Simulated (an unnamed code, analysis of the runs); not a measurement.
# Scatterers in a linear Ag chain, part 2 of 5

Which defect blocks the current most, and in which spin?

unnamed code; DFT LDA, plane waves, PAW; relaxation of a chain's period (the session's first sound run).

So far. Step 2 (Relaxing the period): The cell's length comes to 2.544 Å with no moment.

**3. The perfect wire**

This step: DFT LDA, plane waves, PAW; channels and complex bands of a perfect chain (unnamed code).

At the relaxed period the Bloch states of the perfect chain are found at each energy: those that move forward count the open channels, and those that decay describe how a disturbance dies away inside the wire itself. An energy step of 0.035 eV is under the 0.039 eV that the program asks for its thermal average at 300 K.

Contents of input.yaml:

```yaml
crystal:
  lattice:
    - [7.5, 0.0, 0.0]
    - [0.0, 7.5, 0.0]
    - [0.0, 0.0, 2.5440346773]
  atoms:
    - { symbol: Ag, position: [0.5, 0.5, 0.0] }
kpoints:
  mp_grid: { grid: [1, 1, 32] }
scf:
  occupations: { method: fermi_dirac, width: 0.05 }
hamiltonian:
  xc: lda
output:
  transmission:
    e_range: [-2, 2]
    de: 0.035
    kmesh: [1, 1]
    reduced_basis: true
    leads: [[0, 0]]
```

Started as:

```sh
> dft run input.yaml --threads 4 --pin off --max-ram 8192MiB --backend cpu --events-out ev --progress --plain --runs-dir out
```

Numbers of over 12 decimals in the logs are rounded to 6 here.

What it wrote:

```text
[...]
Crystal: 1 atoms, lattice volume = 143.102 Å³
Basis set: ecut = 420 eV, 2817 PW (Γ)
Bands: 14, of which v1, the nominal top of the filled ones, is band 10 counted from 1 (9 counted from 0)
Symmetry: 16 space group operations
[...]
k-points: 17 of 32
[...]
SCF iter   1: F=—  HF=-7456.128380 eV  |F-HF|=—  |Δ(HF+E_count)|=         —  Δρ=2.40e-3  dr2=6.98e-3  ethr=1.77e-3  ⟨swp⟩=5.3  Hψ=1214  notcnv=0
[...]
SCF iter   6: F=-7456.130395 eV  HF=-7456.130395 eV  |F-HF|=1.97e-10  |Δ(HF+E_count)|=   3.92e-9  Δρ=9.44e-7  dr2=9.53e-10  ethr=1.79e-10  ⟨swp⟩=3.1  Hψ=779  notcnv=0
SCF 1 converged in 6 iterations: F = -7456.130395 eV  dr2 = 9.53e-10
[...]
transmission: 4 of 24 steps passed
transmission: 8 of 24 steps passed
[...]
transmission: 24 of 24 steps passed
SCF converged after 6 iterations
Free energy (F): -7456.130395 eV
[...]
Internal energy: -7456.125928 eV  (E = F + TS)
E sigma→0 (E₀):  -7456.128161 eV
Entropy (-TS):   -0.004467 eV (-4.467 meV/atom)
Fermi energy:    -2.938853 eV
[...]
--- Band table (eV; the first three rows and the last of 17) ---
  k-point 0: bands = [... 6 lower, -5.7035, -4.5959, -4.5959, -4.1162, 0.4075, 0.4075, 2.1418, 3.2732]
  k-point 1: bands = [... 6 lower, -5.6996, -4.6253, -4.6253, -4.0997, 0.4452, 0.4452, 2.1634, 3.2949]
  k-point 2: bands = [... 6 lower, -5.6880, -4.7101, -4.7101, -4.0498, 0.5557, 0.5557, 2.2283, 3.3601]
  k-point 16: bands = [... 6 lower, -5.2851, -5.2846, -4.4017, 1.2075, 3.5214, 6.0699, 6.0699, 7.6170]
--- Transmission ---
  basis      : 497 plane waves across, 4 finite elements along
  points     : 1, standing for a mesh of 1 x 1
  filling    : by the input's occupations and mesh, since the crystals that have channels conduct as metals do. If one of these is a semiconductor, that mesh has misplaced its level
  energies   : 115 from -2.000000 to 1.990000 eV about the Fermi level, 0.035000 eV apart; the leads are filled to 0.000000 eV, and channels, transmission and decay are at -0.005000 eV
  crystal 0  : Ag1, at the sites [0, 0], period 2.5440 Å: whole cells are its period
    offset         : up to 0.0000 Å between an atom of the period and one for which it stands
    filled         : 0.3 meV under the level at which it is neutral
    channels       : 1.000000e0 a spin
    conductance    : 1.3774e14 S/m² at 300 K; may be off by some 0.0 % by where its bands' edges are placed, 0.0 % from the distance to neutral
```

Wall time 8.4 s (4 threads of Arm Neoverse V1, shared host); peak memory 0.43 GiB; 29 s of CPU time.

This step gave:

```yaml
energy_at_zero_smearing: -7456.1282 eV
channels_at_the_energy_nearest_the_fermi_level_one_spin: 1
conductance_of_the_lead_as_this_run_defines_it: 1.0000 G₀
band_gap: 0 eV
```

Table of open channels of the lead, one spin by energy, zero at the Fermi level:

```csv
energy (eV),"open channels of the lead, one spin"
-2.00,3
-1.90,3
-1.79,3
-1.69,3
-1.58,1
-1.48,1
-1.37,0
-1.23,0
-1.12,1
-1.02,1
-0.92,1
-0.81,1
-0.70,1
-0.60,1
-0.49,1
-0.39,1
-0.28,1
-0.18,1
-0.07,1
-0.01,1
0.07,1
0.17,1
0.28,1
0.38,1
0.48,1
0.59,1
0.69,1
0.80,1
0.91,1
1.01,1
1.11,1
1.22,1
1.36,1
1.47,1
1.57,1
1.68,1
1.78,1
1.89,1
1.99,1
```

The slowest values at each energy, most degenerate partners merged, listed up to 1.5 1/Å. Table of Im kz of the slowest decaying states by energy, zero at the Fermi level:

```
energy (eV)  decay 1 (Å⁻¹)  decay 2 (Å⁻¹)  decay 3 (Å⁻¹)  decay 4 (Å⁻¹)
    -2.0000          0.553          0.624          0.624           1.40
    -1.7550          0.462          0.767          0.767           1.37
    -1.5100          0.168          0.349          0.867          0.867
    -1.2650          0.178          0.207          0.264          0.943
    -0.9850          0.322          0.332           1.01           1.01
    -0.7400          0.373          0.397           1.06           1.06
    -0.4950          0.404          0.459           1.10           1.10
    -0.2500          0.427          0.513           1.14           1.14
    -0.0050          0.444          0.560           1.17           1.17
     0.2400          0.456          0.602           1.16           1.20
     0.4850          0.462          0.639           1.13           1.19
     0.7650          0.465          0.676           1.09           1.17
     1.0100          0.462          0.705           1.06           1.15
     1.2550          0.455          0.731           1.03           1.13
     1.5000          0.444          0.754          0.996           1.11
     1.7450          0.427          0.775          0.961           1.09
```

By hand: the program gives 1.3774 × 10^14 S/m² over the cell's cross-section of 56.25 Å² = 5.625 × 10^-19 m², so one cell conducts 7.748 × 10^-5 S. Divided by G0 = 2e²/h = 7.748 × 10^-5 S this is 1.000 G0, a resistance of 12.9 kΩ.

At the computed energy nearest the Fermi level there are 1 channel a spin, and the thermal average gives 1.000 G₀.

**4. The open system, 12 atoms, defect one atom moved sideways, not relaxed**

This step: DFT LDA, plane waves, PAW; transmission of a junction in a chain (unnamed code).

System of this step: linear Ag chain, one atom moved sideways, not relaxed. The cell holds 12 atoms: 12 Ag. Cell: a = 7.500 Å, b = 7.500 Å, c = 30.528 Å, α = 90.0°, β = 90.0°, γ = 90.0°. Regions: held atoms, 8 atoms (8 Ag); free atoms, 4 atoms (4 Ag). Vacuum lies along a and b. The structure's axis is c.

The cell is now read as a scatterer between two semi-infinite leads, named by two sites one period apart. The scattering states in its self-consistent potential are matched to the leads' states at each energy. One point across is taken, as for a wire in vacuum.

Contents of input.yaml:

```yaml
crystal:
  lattice:
    - [7.5, 0.0, 0.0]
    - [0.0, 7.5, 0.0]
    - [0.0, 0.0, 30.5284161281]
  atoms:
    - { symbol: Ag, position: [0.5, 0.5, 0.0] }
    - { symbol: Ag, position: [0.5, 0.5, 0.083333333] }
    - { symbol: Ag, position: [0.5, 0.5, 0.166666667] }
    - { symbol: Ag, position: [0.5, 0.5, 0.25] }
    - { symbol: Ag, position: [0.5, 0.5, 0.333333333] }
    - { symbol: Ag, position: [0.5, 0.5, 0.416666667] }
    - { symbol: Ag, position: [0.606666667, 0.5, 0.5] }
    - { symbol: Ag, position: [0.5, 0.5, 0.583333333] }
    - { symbol: Ag, position: [0.5, 0.5, 0.666666667] }
    - { symbol: Ag, position: [0.5, 0.5, 0.75] }
    - { symbol: Ag, position: [0.5, 0.5, 0.833333333] }
    - { symbol: Ag, position: [0.5, 0.5, 0.916666667] }
kpoints:
  mp_grid: { grid: [1, 1, 4] }
scf:
  occupations: { method: fermi_dirac, width: 0.05 }
hamiltonian:
  xc: lda
output:
  transmission:
    e_range: [-2, 2]
    de: 0.035
    kmesh: [1, 1]
    reduced_basis: true
    leads: [[11, 0]]
  dos: { projected: true, e_range: [-4, 3] }
  write_potential: true
  write_density: true
  volumetric_format: npy
  elf: true
```

What it wrote:

```text
[...]
Crystal: 12 atoms, lattice volume = 1717.223 Å³
Basis set: ecut = 420 eV, 33703 PW (Γ)
Bands: 137, of which v1, the nominal top of the filled ones, is band 114 counted from 1 (113 counted from 0)
Symmetry: 4 space group operations
[...]
k-points: 3 of 4
[...]
SCF iter   1: F=—  HF=-89473.568246 eV  |F-HF|=—  |Δ(HF+E_count)|=         —  Δρ=2.61e-3  dr2=1.11e-1  ethr=1.77e-3  ⟨swp⟩=7.0  Hψ=1688  notcnv=0  defer=11
[...]
SCF iter   8: F=-89473.582134 eV  HF=-89473.582134 eV  |F-HF|=4.00e-9  |Δ(HF+E_count)|=   7.61e-8  Δρ=6.02e-7  dr2=6.01e-9  ethr=4.39e-11  ⟨swp⟩=15.3  Hψ=1649  notcnv=0
SCF 1 converged in 8 iterations: F = -89473.582134 eV  dr2 = 6.01e-9
[...]
transmission: 39 of 234 steps passed
transmission: 78 of 234 steps passed
[...]
transmission: 234 of 234 steps passed
SCF converged after 8 iterations
Free energy (F): -89473.582134 eV
[...]
Internal energy: -89473.541274 eV  (E = F + TS)
E sigma→0 (E₀):  -89473.561704 eV
Entropy (-TS):   -0.040860 eV (-3.405 meV/atom)
Fermi energy:    -2.913086 eV
[...]
--- Band table (eV) ---
  k-point 0: bands = [... 110 lower, -3.9765, -3.6098, -3.6070, -2.9195, -2.9092, -1.7874, -1.7243, -0.2175, ... 19 higher]
  k-point 1: bands = [... 110 lower, -3.9099, -3.7268, -3.4702, -3.1256, -2.6736, -2.0952, -1.3865, -0.5724, ... 19 higher]
  k-point 2: bands = [... 110 lower, -3.8276, -3.8261, -3.3127, -3.3074, -2.4171, -2.3842, -1.0380, -0.9389, ... 19 higher]
--- Transmission ---
  basis      : 497 plane waves across, 39 finite elements along
  points     : 1, standing for a mesh of 1 x 1
[...]
crystal 0  : Ag1, at the sites [11, 0], period 2.5440 Å, over 27.98 Å; its Hamiltonian steps by up to 5.3 meV
[...]
filled         : 0.5 meV under the level at which it is neutral
    channels       : 1.000000e0 a spin
[...]
junction   : crystal 0 to crystal 0, 0.57 to 28.56 Å
    transmission   : 9.987433e-1 a spin
    error estimate : 8.242664e-5 a spin from the reduction of the transverse basis, at the most 1.275372e-3 at -1.825000 eV
    conductance    : 1.3756e14 S/m² at 300 K (1.3756e14 on every other energy)
    error estimate : 0.0 % from the energy spacing and 0.0 % from band edges of the leads and from resonances (wavevectors taken as independent; lower de), 0.0 % from the reduction of the transverse basis, 0.0 % from the steps of its leads' Hamiltonians or their offsets (lay more layers), 0.0 % from the distance to neutral
    resistance     : 9.5867e-6 Ω µm² beyond half of each lead's own
```

It took 48 s on 4 threads; peak memory 2.6 GiB; 3 min of CPU time.

This step gave:

```
energy at zero smearing                                      : -89473.5617 eV
transmission at the energy nearest the Fermi level, one spin : 0.9987
step of the lead's Hamiltonian                               : 5.3 meV
conductance of the junction                                  : 0.9987 G₀
```

Transmission, one spin against energy, zero at the Fermi level:

energy (eV), transmission, one spin and a bar:
```
   -2.000       1.82 ##############################
   -1.895       1.65 ###########################
   -1.790       1.36 ######################
   -1.685       0.61 ##########
   -1.615       0.07 #
   -1.510       0.03 #
   -1.405       0.00 
   -1.300       0.00 
   -1.195       0.00 
   -1.090       1.00 #################
   -0.985       1.00 #################
   -0.915       1.00 #################
   -0.810       1.00 #################
   -0.705       1.00 #################
   -0.600       1.00 #################
   -0.495       1.00 ################
   -0.390       1.00 #################
   -0.285       1.00 #################
   -0.215       1.00 #################
   -0.110       1.00 ################
   -0.005       1.00 ################
    0.100       1.00 ################
    0.205       1.00 ################
    0.310       1.00 ################
    0.415       0.99 ################
    0.485       0.99 ################
    0.590       0.99 ################
    0.695       0.99 ################
    0.800       0.99 ################
    0.905       0.99 ################
    1.010       0.98 ################
    1.115       0.98 ################
    1.185       0.98 ################
    1.290       0.98 ################
    1.395       0.98 ################
    1.500       0.97 ################
    1.605       0.97 ################
    1.710       0.97 ################
    1.815       0.97 ################
    1.885       0.97 ################
```

The open channels of the lead, one spin by energy, zero at the Fermi level:

(Unchanged from step 3.)

Projected DOS an atom over height of the atomic layer and energy from the Fermi level. Layers: Ag Ag Ag Ag Ag Ag Ag Ag Ag Ag Ag Ag (hydrogen named only where alone); broadened by a Gaussian of 0.15 eV, since few k-points sample the long cell.

Ten even steps from '_' (0.12 states/eV) to '@' (9.28 states/eV), each cell a mean:
```
________________________
________________________
________________________
________________________
________________________
________________________
________________________
________________________
________________________
________________________
........................
........__________......
::::::::::......::::::::
::::::::--::::::--::::::
------::----------::----
############**##########
%%%%%%%%%%@@@@@@%%%%%%%%
============**==========
::..::::..::--::..::::..
::::::::::::::::::::::::
--::::----::::::----::::
::::::::..........::::::
```
Columns: height of the atomic layer (Å) from 0 to 28.0; rows upwards: energy from the Fermi level (eV) from -3.98 to 1.47.

Electrostatic potential energy in the ca plane at fractional y = 0.500, with atoms of Ag within 0.2 Å of it. With pseudopotentials it is smooth inside the atoms' cores, unlike the true potential.

Ten even steps from '0' (-40 eV) to '9' (3 eV), each cell a mean:
```
99999999999999999999999999999999999999999999
99999999999999999999999999999999999999999999
99999999999999999999999999999999999999999999
99999999999999999999999999999999999999999999
98889999999999999999999999999999999999999999
75446899999999999999999999999999999999999999
51013799888999988899998889999888999988899998
40002688545799854579975457997545898754689875
41003785201488510148841015884101587410258741
74336883000277300027730003772000376200037620
98788984100377400037730003773000477300147720
99999997323688632368863236886323688632378853
99999998777899877789987778998777899877899987
99999999999999999999999999999999999999999999
99999999999999999999999999999999999999999999
99999999999999999999999999999999999999999999
99999999999999999999999999999999999999999999
99999999999999999999999999999999999999999999
99999999999999999999999999999999999999999999
99999999999999999999999999999999999999999999
```
Columns run along c (16.0 Å, from fractional 0.48 to 1.00 of the cell; values clipped at the 3rd and 97th percentile), rows up along a (7.5 Å). Atoms in or near the plane, at fractional coordinates: Ag at (0.50, 0.61), Ag at (0.58, 0.50), Ag at (0.67, 0.50), Ag at (0.75, 0.50), Ag at (0.83, 0.50), Ag at (0.92, 0.50).

Valence density in the ca plane at fractional y = 0.500, with atoms of Ag within 0.2 Å of it. It is the smooth field of the valence electrons, not physical close to the nuclei.

Ten steps, logarithmic in the rise over the least value, from '0' (0 e/Å³) to '9' (19 e/Å³), each cell a mean:
```
00000000000000000000000000000000000000000000
00000000000000000000000000000000000000000000
00000000000000000000000000000000000000000000
00000000000000000000000000000000000000000000
01211000000000000000000000000000000000000000
24553100000000000000000000000000000000000000
47885211111100111110011111001111100111100011
58997312454211245421124542112454211245421124
47986324787522478752247874225787422578742257
25653225899632689962269996236998523699852369
12221125898622589852258985226898523689852368
00000013566311356631135663113665312466531246
00000001232111123211112321111232111123210112
00000000000000001000000100000010000001000000
00000000000000000000000000000000000000000000
00000000000000000000000000000000000000000000
00000000000000000000000000000000000000000000
00000000000000000000000000000000000000000000
00000000000000000000000000000000000000000000
00000000000000000000000000000000000000000000
```
Columns run along c (16.0 Å, from fractional 0.48 to 1.00 of the cell), rows up along a (7.5 Å). Atoms in or near the plane, at fractional coordinates: Ag at (0.50, 0.61), Ag at (0.58, 0.50), Ag at (0.67, 0.50), Ag at (0.75, 0.50), Ag at (0.83, 0.50), Ag at (0.92, 0.50).

ELF in the ca plane at fractional y = 0.500, with atoms of Ag within 0.2 Å of it. It is the smooth field of the valence electrons, not physical close to the nuclei.

Ten even steps from '0' (0.01) to '9' (0.83), each cell a mean:
```
00000000000000000000000000000000000000000000
00000000000000000000000000000000000000000000
11111000000000000000000000000000000000000000
11111111111100011100001110000111000011100001
12222111111111111111111111111111111111111111
24543111222211122211112221111222111122211112
36775212222221222221122222112222211222221122
47986222344322244422224442222444222344422234
46875223676422467642246764224676322467632246
24553224798522589852258985225898422589742258
22322224787522478752247874225787422578742258
22222113565322356532235653223565322356532235
12221112333212233322223332222333222233321223
11111111222111222221122222112222211222211122
00000011111111111111111111111111111111111111
00000000111000111110011111001111100111110011
00000000000000001000000000000000000000000000
00000000000000000000000000000000000000000000
00000000000000000000000000000000000000000000
00000000000000000000000000000000000000000000
```
Columns run along c (16.0 Å, from fractional 0.48 to 1.00 of the cell), rows up along a (7.5 Å). Atoms in or near the plane, at fractional coordinates: Ag at (0.50, 0.61), Ag at (0.58, 0.50), Ag at (0.67, 0.50), Ag at (0.75, 0.50), Ag at (0.83, 0.50), Ag at (0.92, 0.50).

By hand: the program gives 1.3756 × 10^14 S/m² over the cell's cross-section of 56.25 Å² = 5.625 × 10^-19 m², so one cell conducts 7.738 × 10^-5 S. Divided by G0 = 2e²/h = 7.748 × 10^-5 S this is 0.999 G0, a resistance of 12.9 kΩ.

The conductance is 0.999 G₀, with 1 channel a spin open in the lead. The lead's Hamiltonian steps by 5.3 meV, which the program lets pass, though it counts in the error estimate.

**5. Landauer integrals, 12 atoms**

This step: Landauer integrals over the computed T(E), interpolated linearly between its energies (analysis of the runs above).

Conductance and thermopower are moments of T(E) over the thermal window; sliding the window along E stands for a gate that leaves T(E) rigid.

Numbers from this step:

```yaml
conductance_at_300_k_interpolated_from_t_e: 0.9987 G₀
thermopower_at_300_k: 0.04441 μV/K
lorenz_number_over_l0: 0.9993
```

T(E) held rigid; rough near sharp steps of T(E). Conductance at 300 K against shift of the leads' level:

| shift of the leads' level (eV) | conductance at 300 K (G₀) |
| --- | --- |
| -1.65 | 0.302 |
| -1.55 | 0.0573 |
| -1.50 | 0.0286 |
| -1.30 | 0.00926 |
| -1.20 | 0.298 |
| -1.10 | 0.947 |
| -1.05 | 0.992 |
| -0.95 | 1.000 |
| -0.85 | 1.000 |
| -0.75 | 1.000 |
| -0.70 | 1.000 |
| -0.60 | 0.999 |
| -0.50 | 0.999 |
| -0.45 | 0.999 |
| -0.35 | 0.999 |
| -0.25 | 0.999 |
| -0.15 | 0.999 |
| -0.10 | 0.999 |
| 0.00 | 0.999 |
| 0.10 | 0.998 |
| 0.20 | 0.997 |
| 0.25 | 0.996 |
| 0.35 | 0.995 |
| 0.45 | 0.993 |
| 0.55 | 0.991 |
| 0.60 | 0.991 |
| 0.70 | 0.989 |
| 0.80 | 0.987 |
| 0.85 | 0.986 |
| 0.95 | 0.984 |
| 1.05 | 0.983 |
| 1.15 | 0.981 |
| 1.20 | 0.980 |
| 1.30 | 0.978 |
| 1.40 | 0.976 |
| 1.50 | 0.974 |
| 1.55 | 0.973 |
| 1.65 | 0.971 |

T(E) held rigid; rough near sharp steps of T(E). The thermopower at 300 K by shift of the leads' level:

```csv
shift of the leads' level (eV),thermopower at 300 K (μV/K)
-1.65,147
-1.50,131
-1.25,-319
-1.10,-18.2
-0.95,-0.137
-0.80,0.00548
-0.65,0.0143
-0.50,0.00247
-0.35,-0.00163
-0.20,0.0103
-0.05,0.0341
0.15,0.0783
0.30,0.107
0.45,0.124
0.60,0.130
0.75,0.131
0.90,0.131
1.05,0.133
1.20,0.139
1.35,0.148
1.50,0.158
1.65,0.169
```

The two levels move by half the bias each and T(E) is held rigid. The current from the zero-bias T(E) by bias:

```
bias (V)  current from the zero-bias T(E) (μA)
   0.000                                     0
   0.100                                  7.74
   0.200                                  15.5
   0.300                                  23.2
   0.400                                  30.9
   0.500                                  38.7
   0.600                                  46.4
   0.700                                  54.1
   0.800                                  61.9
   0.900                                  69.6
   1.000                                  77.3
   1.100                                  85.0
   1.200                                  92.7
   1.300                                   100
   1.400                                   108
   1.500                                   116
   1.600                                   124
   1.700                                   131
   1.800                                   139
   1.900                                   147
   2.000                                   154
```

By hand, Mott's formula: S = −(π²k²T/3e) d ln T/dE, and π²k²T/3e = 7.33 μV/K × eV at 300 K. The computed T is 0.999 at -0.075 eV and 0.998 at +0.065 eV, so d ln T/dE ≈ -0.00588 per eV and S ≈ 0.0431 μV/K, against 0.0444 from the integrals.

The thermopower is 0.0444 μV/K. The Lorenz ratio is 1.00, where the Wiedemann-Franz law gives 1. Moving the level by up to 0.1 eV either way gives 0.025 to 0.067 μV/K.

(Part 2 of 5 ends here.)

[Logs are printed without paths, hosts, clocks, repeated set-up lines and the standing remarks that a program may print on its own settings, such as how far it seeks lower states.]

[Hosts, paths, dates, database ids (printed as entryN), source tags and the programs' standing remarks are cut or masked in the printed files.]
